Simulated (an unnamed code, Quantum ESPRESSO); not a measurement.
# The work function of Cu(100), 5 layers, one monolayer of P on bridge sites, level by level, part 2 of 7

How much energy does it take to lift an electron out of Cu(100), 5 layers, one monolayer of P on bridge sites, and how far do the settings matter?

Quantum ESPRESSO 7.5; plane-wave DFT, PBE, GBRV ultrasoft pseudopotentials; geometry and cross-check by the unnamed code with PAW datasets.

So far. Step 2 (Relaxation with the unnamed code):  Held were the atoms numbered 1, 2 and 3; the forces quoted are those on the free ones.

### 3. Ground state

A dipole correction (tefield, dipfield, eamp = 0) lets each face keep its own vacuum level; its ramp sits in the vacuum at emaxpos, and symmetry is switched off.

Level of this step: plane-wave DFT, PBE, GBRV ultrasoft pseudopotentials (Quantum ESPRESSO 7.5).

scf.in reads:

```
&control
  prefix = 'scf'
  outdir = './out'
  pseudo_dir = './pseudo'
  calculation = 'scf'
  tprnfor = .true.
  tefield = .true.
  dipfield = .true.
/
&system
  ibrav = 0
  nat = 6
  ntyp = 2
  ecutwfc = 40
  ecutrho = 200
  occupations = 'smearing'
  smearing = 'mv'
  degauss = 0.02
  edir = 3
  emaxpos = 0.97
  eopreg = 0.04
  eamp = 0.0
/
&electrons
  conv_thr = 1e-07
  mixing_beta = 0.4
  electron_maxstep = 120
  mixing_mode = 'local-TF'
/
ATOMIC_SPECIES
  Cu  63.5460  cu_pbe_v1.2.uspp.F.UPF
  P   30.9738  p_pbe_v1.5.uspp.F.UPF
CELL_PARAMETERS angstrom
  2.55265548010000 0.00000000000000 0.00000000000000
  0.00000000000000 2.55265548010000 0.00000000000000
  0.00000000000000 0.00000000000000 26.22000000000000
ATOMIC_POSITIONS crystal
  Cu  0.000000000000 0.000000000000 0.316552250200
  Cu  0.500000000000 0.500000000000 0.385392829900
  Cu  0.000000000000 0.000000000000 0.454233409600
  Cu  0.500000000000 0.500000000000 0.523994147990
  Cu  0.000000000000 0.000000000000 0.594601168115
  P   0.500000000000 0.000000000000 0.671349338503
K_POINTS automatic
  10 10 1 0 0 0
```

The run is started by

```sh
$ OMP_NUM_THREADS=1 mpirun -n 4 pw.x -nk 4 -in scf.in > scf.out
```

Output:

```text
Program PWSCF v.7.5 starts
[citation notice left out]

     Parallel version (MPI & OpenMP), running on       4 processor cores
     Number of MPI processes:                 4
     Threads/MPI process:                     1

     MPI processes distributed on     1 nodes
[...]
Current dimensions of program PWSCF are:
     Max number of different atomic species (ntypx) = 10
     Max number of k-points (npk) =  40000
     Max angular momentum in pseudopotentials (lmaxx) =  4
     Presently no symmetry can be used with electric field

     K-points division:     npool     =       4
     Subspace diagonalization in iterative solution of the eigenvalue problem:
     a serial algorithm will be used

     G-vector sticks info
     --------------------
     sticks:   dense  smooth     PW     G-vecs:    dense   smooth      PW
     Sum         373     293     97                55099    39483    7483

     Using Slab Decomposition

     bravais-lattice index     =            0
     lattice parameter (alat)  =       4.8238  a.u.
     unit-cell volume          =    1152.9586 (a.u.)^3
     number of atoms/cell      =            6
     number of atomic types    =            2
     number of electrons       =       100.00
     number of Kohn-Sham states=           60
     kinetic-energy cutoff     =      40.0000  Ry
     charge density cutoff     =     200.0000  Ry
     scf convergence threshold =      1.0E-07
     mixing beta               =       0.4000
     number of iterations used =            8  local-TF  mixing
     Exchange-correlation=  SLA  PW   PBX  PBC
                           (   1   4   3   4   0   0   0)

     celldm(1)=   4.823820  celldm(2)=   0.000000  celldm(3)=   0.000000
     celldm(4)=   0.000000  celldm(5)=   0.000000  celldm(6)=   0.000000

     crystal axes: (cart. coord. in units of alat)
               a(1) = (   1.000000   0.000000   0.000000 )
               a(2) = (   0.000000   1.000000   0.000000 )
               a(3) = (   0.000000   0.000000  10.271656 )

     reciprocal axes: (cart. coord. in units 2 pi/alat)
               b(1) = (  1.000000  0.000000  0.000000 )
               b(2) = (  0.000000  1.000000  0.000000 )
               b(3) = (  0.000000  0.000000  0.097355 )

     PseudoPot. # 1 for Cu read from file:
     ./pseudo/cu_pbe_v1.2.uspp.F.UPF
     Pseudo is Ultrasoft + core correction, Zval = 19.0
     Generated by new atomic code, or converted to UPF format
     Using radial grid of  867 points,  6 beta functions with:
                l(1) =   0
                l(2) =   0
                l(3) =   1
                l(4) =   1
                l(5) =   2
                l(6) =   2
     Q(r) pseudized with  8 coefficients,  rinner =    1.150   1.150   1.150
                                                       1.150   1.150

     PseudoPot. # 2 for P  read from file:
     ./pseudo/p_pbe_v1.5.uspp.F.UPF
     Pseudo is Ultrasoft + core correction, Zval =  5.0
     Generated by new atomic code, or converted to UPF format
     Using radial grid of  903 points,  6 beta functions with:
                l(1) =   0
                l(2) =   0
                l(3) =   1
                l(4) =   1
                l(5) =   2
                l(6) =   2
     Q(r) pseudized with  8 coefficients,  rinner =    1.300   1.300   1.300
                                                       1.300   1.300

     atomic species   valence    mass     pseudopotential
     Cu               19.00    63.54600     Cu( 1.00)
     P                 5.00    30.97380     P ( 1.00)

     No symmetry found

   Cartesian axes

     site n.     atom                  positions (alat units)
         1        Cu     tau(   1) = (   0.0000000   0.0000000   3.2515159  )
         2        Cu     tau(   2) = (   0.5000000   0.5000000   3.9586227  )
         3        Cu     tau(   3) = (   0.0000000   0.0000000   4.6657295  )
         4        Cu     tau(   4) = (   0.5000000   0.5000000   5.3822878  )
         5        Cu     tau(   5) = (   0.0000000   0.0000000   6.1075389  )
         6        P      tau(   6) = (   0.5000000   0.0000000   6.8958697  )

     number of k points=    52  Marzari-Vanderbilt smearing, width (Ry)=  0.0200
                       cart. coord. in units 2pi/alat
        k(    1) = (   0.0000000   0.0000000   0.0000000), wk =   0.0200000
        k(    2) = (   0.0000000   0.1000000   0.0000000), wk =   0.0400000
        k(    3) = (   0.0000000   0.2000000   0.0000000), wk =   0.0400000
        k(    4) = (   0.0000000   0.3000000   0.0000000), wk =   0.0400000
        k(    5) = (   0.0000000   0.4000000   0.0000000), wk =   0.0400000
        k(    6) = (   0.0000000  -0.5000000   0.0000000), wk =   0.0200000
        k(    7) = (   0.1000000   0.0000000   0.0000000), wk =   0.0400000
        k(    8) = (   0.1000000   0.1000000   0.0000000), wk =   0.0400000
        k(    9) = (   0.1000000   0.2000000   0.0000000), wk =   0.0400000
        k(   10) = (   0.1000000   0.3000000   0.0000000), wk =   0.0400000
[...]
k(   52) = (  -0.5000000  -0.5000000   0.0000000), wk =   0.0200000

     Dense  grid:    55099 G-vectors     FFT dimensions: (  24,  24, 225)

     Smooth grid:    39483 G-vectors     FFT dimensions: (  20,  20, 200)

     Initial potential from superposition of free atoms

     starting charge      94.9998, renormalised to     100.0000

     negative rho (up, down):  1.434E-04 0.000E+00

     Adding external electric field

     Computed dipole along edir(3) :
        Dipole               -2.8199 Ry au,         -7.1674 Debye
        Dipole field         -0.0307 Ry au,

        Potential amp.        2.9239 Ry
        Total length         47.5667 bohr

     Starting wfcs are   69 randomized atomic wfcs

     Self-consistent Calculation

     iteration #  1     ecut=    40.00 Ry     beta= 0.40
     Davidson diagonalization with overlap
     ethr =  1.00E-02,  avg # of iterations = 11.5

     negative rho (up, down):  6.292E-01 0.000E+00

     Adding external electric field

     Computed dipole along edir(3) :
        Dipole               20.3293 Ry au,         51.6719 Debye
        Dipole field          0.2216 Ry au,

        Potential amp.      -21.0790 Ry
        Total length         47.5667 bohr

[...]
Dipole               -0.0143 Ry au,         -0.0364 Debye
[...]
total energy              =   -2034.35115561 Ry
     estimated scf accuracy    <       0.00002631 Ry

     iteration # 65     ecut=    40.00 Ry     beta= 0.40
[...]
negative rho (up, down):  9.275E-05 0.000E+00

[...]
Dipole               -0.0144 Ry au,         -0.0367 Debye
[...]
total energy              =   -2034.35115690 Ry
     estimated scf accuracy    <       0.00000216 Ry

     iteration # 66     ecut=    40.00 Ry     beta= 0.40
[...]
negative rho (up, down):  1.311E-04 0.000E+00

[...]
Dipole               -0.0144 Ry au,         -0.0366 Debye
[...]
total energy              =   -2034.35115705 Ry
     estimated scf accuracy    <       0.00000378 Ry

     iteration # 67     ecut=    40.00 Ry     beta= 0.40
[...]
negative rho (up, down):  1.336E-04 0.000E+00

[...]
Dipole               -0.0144 Ry au,         -0.0366 Debye
[...]
total energy              =   -2034.35115725 Ry
     estimated scf accuracy    <       0.00000118 Ry

     iteration # 68     ecut=    40.00 Ry     beta= 0.40
[...]
negative rho (up, down):  1.360E-04 0.000E+00

[...]
Dipole               -0.0145 Ry au,         -0.0368 Debye
[...]
total energy              =   -2034.35115713 Ry
     estimated scf accuracy    <       0.00000296 Ry

     iteration # 69     ecut=    40.00 Ry     beta= 0.40
[...]
negative rho (up, down):  1.298E-04 0.000E+00

[...]
Dipole               -0.0161 Ry au,         -0.0410 Debye
[...]
End of self-consistent calculation

          k = 0.0000 0.0000 0.0000 (  4879 PWs)   bands (ev):

  -108.9918-108.6747-108.6426-108.6329-108.2152 -66.4445 -66.3657 -66.2745
   -66.0815 -66.0466 -66.0379 -66.0378 -66.0054 -66.0000 -65.9998 -65.9854
   -65.9812 -65.5984 -65.5977 -65.5882 -10.1811  -5.1145  -4.0674  -2.6901
    -1.4458  -0.9192  -0.4736  -0.3151  -0.1284   0.1892   0.5912   0.8567
     0.8844   0.9562   1.1231   1.1692   1.3287   1.4751   1.5707   1.6011
     1.6733   1.6876   1.8171   2.0094   2.0651   2.0774   2.2020   2.4099
     2.4115   2.4466   2.4964   4.5224   7.3523   8.1331   8.8092   9.1081
     9.1559   9.3300  10.6029  11.3728

          k = 0.0000 0.1000 0.0000 (  4869 PWs)   bands (ev):

  -108.9914-108.6742-108.6420-108.6326-108.2148 -66.4440 -66.3652 -66.2801
   -66.0802 -66.0499 -66.0408 -66.0372 -66.0126 -65.9993 -65.9979 -65.9903
   -65.9813 -65.6032 -65.5980 -65.5877  -9.9777  -4.8753  -3.8421  -2.4892
    -1.2847  -0.7882  -0.4006  -0.2329  -0.0604   0.2216   0.6055   0.8474
     0.9083   0.9589   1.0756   1.1262   1.1332   1.4836   1.4952   1.6263
     1.6333   1.7182   1.8249   1.8719   1.8893   2.1086   2.1652   2.1862
     2.3665   2.4490   3.0774   4.9952   6.8897   7.6833   8.3625   9.0576
     9.2587   9.5466  10.8402  11.5596

          k = 0.0000 0.2000 0.0000 (  4900 PWs)   bands (ev):

  -108.9902-108.6729-108.6403-108.6321-108.2136 -66.4427 -66.3641 -66.2947
   -66.0774 -66.0625 -66.0447 -66.0354 -66.0264 -66.0022 -65.9979 -65.9974
   -65.9817 -65.6175 -65.5970 -65.5866  -9.3765  -4.1786  -3.2002  -1.9509
    -0.9080  -0.4697  -0.2151  -0.0110   0.1376   0.3621   0.6463   0.6842
     0.8434   0.9608   1.0274   1.0634   1.1165   1.1266   1.3185   1.4830
     1.5724   1.7175   1.7484   1.7731   1.8721   2.0451   2.1711   2.3104
     2.3909   2.4331   3.8796   4.0964   6.0282   8.3351   9.0444   9.6914
     9.7706  10.1292  11.3819  11.7078

          k = 0.0000 0.3000 0.0000 (  4942 PWs)   bands (ev):

  -108.9887-108.6712-108.6382-108.6315-108.2121 -66.4410 -66.3627 -66.3126
   -66.0820 -66.0744 -66.0492 -66.0415 -66.0331 -66.0118 -66.0010 -65.9946
   -65.9826 -65.6352 -65.5957 -65.5852  -8.4146  -3.1030  -2.2825  -1.3390
    -0.6399  -0.2492  -0.1632   0.0574   0.2821   0.5941   0.6652   0.7602
     0.8480   0.9019   0.9788   0.9830   1.0829   1.1755   1.1970   1.2920
     1.4372   1.5755   1.6806   1.9291   1.9843   2.0269   2.0775   2.1262
     2.2945   2.3944   2.9418   4.8271   7.1632   8.5232   9.3130   9.7238
    10.1996  10.3351  10.6779  10.9488

          k = 0.0000 0.4000 0.0000 (  4962 PWs)   bands (ev):

  -108.9876-108.6699-108.6363-108.6312-108.2110 -66.4397 -66.3616 -66.3271
   -66.0953 -66.0792 -66.0581 -66.0463 -66.0313 -66.0151 -66.0053 -65.9918
   -65.9840 -65.6494 -65.5946 -65.5840  -7.2266  -1.9899  -1.8165  -1.3996
    -1.0083  -0.6160  -0.1850   0.2722   0.4814   0.5924   0.7514   0.8042
     0.8856   0.9395   0.9764   1.0673   1.1253   1.1473   1.1647   1.5159
     1.5303   1.6027   1.8518   1.9609   2.0603   2.1033   2.2608   2.3466
     2.3655   2.5800   3.4462   5.0918   5.5780   7.4542   8.5999   9.0878
     9.9764  11.0057  11.1453  11.5879

          k = 0.0000-0.5000 0.0000 (  4938 PWs)   bands (ev):

  -108.9871-108.6694-108.6354-108.6312-108.2105 -66.4392 -66.3611 -66.3326
   -66.1006 -66.0819 -66.0633 -66.0455 -66.0305 -66.0151 -66.0078 -65.9903
   -65.9849 -65.6548 -65.5942 -65.5836  -6.4758  -2.9608  -1.1006  -1.0801
    -0.9194  -0.7571  -0.3181   0.4091   0.4811   0.6597   0.7212   0.7708
     0.9131   0.9206   0.9325   1.0854   1.1094   1.1265   1.1424   1.5409
     1.5466   1.9038   1.9830   1.9979   2.0511   2.2529   2.3539   2.9560
     3.2922   3.3391   3.6382   3.7199   3.8543   7.1499   8.4115   8.7527
     9.8739  10.9787  11.3236  11.7887

[...]
the Fermi energy is     3.8813 ev

!    total energy              =   -2034.35115712 Ry
     estimated scf accuracy    <       0.00000007 Ry
     smearing contrib. (-TS)   =      -0.00061387 Ry
     internal energy E=F+TS    =   -2034.35054324 Ry

     The total energy is F=E-TS. E is the sum of the following terms:
     one-electron contribution =  -19047.26875905 Ry
     hartree contribution      =    9540.43296839 Ry
     xc contribution           =    -199.86511529 Ry
     ewald contribution        =    7672.35035987 Ry
     electric field correction =       0.00000283 Ry

     convergence has been achieved in  69 iterations

     negative rho (up, down):  1.298E-04 0.000E+00

     Forces acting on atoms (cartesian axes, Ry/au):

     atom    1 type  1   force =     0.00000014   -0.00000037    0.00422812
     atom    2 type  1   force =    -0.00000061    0.00000028   -0.00864040
     atom    3 type  1   force =     0.00000050   -0.00000047    0.00390192
     atom    4 type  1   force =    -0.00000114    0.00000132   -0.00072218
     atom    5 type  1   force =     0.00000095   -0.00000041    0.00052503
     atom    6 type  2   force =     0.00000015   -0.00000035    0.00070751

     Total force =     0.010443     Total SCF correction =     0.003610
     SCF correction compared to forces is large: reduce conv_thr to get better values

[...]
=------------------------------------------------------------------------------=
   JOB DONE.
=------------------------------------------------------------------------------=
[key lines of the parts left out:]
Dipole field         -0.0002 Ry au,
```

This step gave:

| Quantity | Value |
| --- | --- |
| free energy | -27678.7575 eV |
| Fermi energy | 3.881 eV |
| dipole along the normal | -0.008536 e·Å |

Routines nest. By routine:

```tsv
routine	calls
PWSCF	1
electrons	1
c_bands	69
cegterg	914
h_psi	5459
vloc_psi	5459
fftw	340776
calbec	6408
sum_band	69
h_psi:calbec	5459
add_vuspsi	5459
s_psi	5459
cdiaghg	5446
mix_rho	69
```

The run needed 69 iterations to bring the estimated error under 1e-07 Ry; the largest force on any atom, held or free, is 0.22 eV/Å.

### 4. Potential by pp.x

plot_num = 11 writes the bare and Hartree potential. It leaves out exchange and correlation, which fade slowly, so it flattens close to the surface.

pot.in reads:

```
&inputpp
  prefix = 'scf'
  outdir = './out'
  filplot = 'pot.dat'
  plot_num = 11
/
```

The run is started by

```sh
$ OMP_NUM_THREADS=1 mpirun -n 4 pp.x -in pot.in > pot.out
```

Output:

```text
[banner, memory and clock lines left out]
Program POST-PROC v.7.5 starts

          URL

     ./out/scf.save/

     IMPORTANT: XC functional enforced from input :
     Exchange-correlation= PBE
                           (   1   4   3   4   0   0   0)
     Any further DFT definition will be discarded
     Please, verify this is what you really want

     negative rho (up, down):  1.298E-04 0.000E+00

     Adding external electric field

     Computed dipole along edir(3) :
        Dipole               -0.0161 Ry au,         -0.0410 Debye
        Dipole field         -0.0002 Ry au,

        Potential amp.        0.0167 Ry
        Total length         47.5667 bohr

     Calling punch_plot, plot_num =  11

     Adding external electric field

     Computed dipole along edir(3) :
        Dipole               -0.0161 Ry au,         -0.0410 Debye
        Dipole field         -0.0002 Ry au,

        Potential amp.        0.0167 Ry
        Total length         47.5667 bohr

     Writing data to file  pot.dat
     Message from routine chdens:
     namelist plot not found or invalid, exiting
```

Numbers from this step:

```
work function of the upper face                                       : 4.763 eV
slope of the potential above                                          : 6.04e-5 eV/Å
upper vacuum line continued to the top atoms, over the Fermi level    : 4.762 eV
work function of the lower face                                       : 4.526 eV
slope of the potential below                                          : -9.11e-5 eV/Å
lower vacuum line continued to the bottom atoms, over the Fermi level : 4.525 eV
```

Electrostatic potential energy of an electron, with the sawtooth; zero at the Fermi level. Potential energy, planar mean against z:

```tsv
z (Å)	potential energy, planar mean (eV)
0.0	4.58
0.5	4.53
1.0	4.53
1.5	4.53
2.0	4.53
2.5	4.53
3.0	4.53
3.5	4.53
4.0	4.52
4.5	4.52
5.0	4.52
5.5	4.50
6.0	4.42
6.5	4.16
7.0	3.22
7.5	-0.259
8.0	-14.1
8.5	-17.4
9.0	-2.83
9.5	-4.76
10.0	-19.7
10.5	-11.1
11.0	-1.77
11.5	-10.5
12.0	-19.9
12.5	-4.95
13.0	-2.40
13.5	-16.4
14.0	-15.7
14.5	-2.10
15.0	-5.05
15.5	-20.2
16.0	-10.7
16.5	-1.03
17.0	-6.80
17.5	-19.7
18.0	-12.5
18.5	0.0630
19.0	3.72
19.5	4.53
20.0	4.71
20.5	4.75
21.0	4.76
21.5	4.76
22.0	4.76
22.5	4.76
23.0	4.76
23.5	4.76
24.0	4.76
24.5	4.76
25.0	4.76
25.5	4.75
26.0	4.63
```

Electrostatic potential energy in the ca plane at fractional y = 0.000, with atoms of Cu and P within 0.2 Å of it. With pseudopotentials it is smooth inside the atoms' cores, unlike the true potential.

Ten even steps from '0' (-97 eV) to '9' (5 eV), each cell a mean:
```
17999998301799999840168988999999999999999999
68999998746899999974589876799999999999999999
99999999989999999998899731489999999999999999
99999999999999999999998610279999999999999999
99999999999999999999998620379999999999999999
78999999877999999987789854689999999999999999
27999998402799999841278988899999999999999999
06999997200699999820058999999999999999999999
```
Columns run along c (16.0 Å, from fractional 0.33 to 0.94 of the cell; values clipped at the 3rd and 97th percentile), rows up along a (2.6 Å). Atoms in or near the plane, at fractional coordinates: Cu at (0.45, 0.00), Cu at (0.59, 0.00), P at (0.67, 0.50).

The vacuum is flat to 0.1 meV/Å, so its level is well defined. Inside the slab the curve depends on the local part of the pseudopotentials; only the vacuum level has a meaning of its own.

### 5. Macroscopic average

average.x takes the planar mean and smooths it over a window of one repeat.

avg.in reads:

```
1
pot.dat
1.0
581
3
3.4109556549
```

The run is started by

```sh
$ OMP_NUM_THREADS=1 average.x < avg.in > avg.out
```

Output:

```text
[banner, memory and clock lines left out]
Program AVERAGE v.7.5 starts

          URL

     Reading header from file  pot.dat
     Reading data from file  pot.dat
     Output written to file avg.dat

[...]
```

Read from the output:

```
average.x's running mean inside the slab, on the run's own zero                  : -6.202 eV
mean potential by an exact Fourier window inside the slab, on the run's own zero : -6.200 eV
```

Electrostatic potential energy of an electron, with the sawtooth; zero at the Fermi level; window 1.8050 Å. Table of potential energy by z:

```tsv
z (Å)	planar mean (eV)	running mean (eV)
0.0	4.58	4.61
0.5	4.53	4.55
1.0	4.53	4.53
1.5	4.53	4.53
2.0	4.53	4.53
2.5	4.53	4.53
3.0	4.53	4.53
3.5	4.53	4.53
4.0	4.53	4.52
4.5	4.52	4.52
5.0	4.52	4.51
5.5	4.50	4.47
6.0	4.42	4.31
6.5	4.16	3.77
7.0	3.22	1.64
7.5	-0.201	-4.39
8.0	-14.1	-9.06
8.5	-17.4	-9.99
9.0	-2.78	-9.77
9.5	-4.67	-9.93
10.0	-19.8	-10.3
10.5	-11.1	-10.2
11.0	-1.69	-9.82
11.5	-10.5	-10.1
12.0	-19.9	-10.2
12.5	-4.91	-9.73
13.0	-2.28	-9.53
13.5	-16.4	-10.1
14.0	-15.7	-10.1
14.5	-2.02	-9.33
15.0	-5.01	-9.68
15.5	-20.1	-10.3
16.0	-10.6	-9.83
16.5	-0.963	-8.25
17.0	-6.80	-9.49
17.5	-19.8	-11.2
18.0	-12.5	-9.59
18.5	0.106	-3.69
19.0	3.71	2.07
19.5	4.53	4.15
20.0	4.71	4.63
20.5	4.75	4.73
21.0	4.76	4.76
21.5	4.76	4.76
22.0	4.76	4.76
22.5	4.76	4.76
23.0	4.76	4.76
23.5	4.76	4.76
24.0	4.76	4.76
24.5	4.76	4.76
25.0	4.76	4.75
25.5	4.75	4.71
26.0	4.63	4.64
```

Where the running mean is not flat inside, average.x's window, rounded to the grid, doesn't match the spacings there.

(Part 2 of 7 ends here.)

[Logs are printed without paths, hosts, clocks, repeated set-up lines and the standing remarks that a program may print on its own settings, such as how far it seeks lower states.]

[Hosts, paths, dates, database ids (printed as entryN), source tags and the programs' standing remarks are cut or masked in the printed files.]

[Maps of the electrostatic potential energy from the unnamed code leave out the sawtooth potential of an applied field or a dipole correction, so their vacuum need not be flat; planar profiles and work functions include it.]
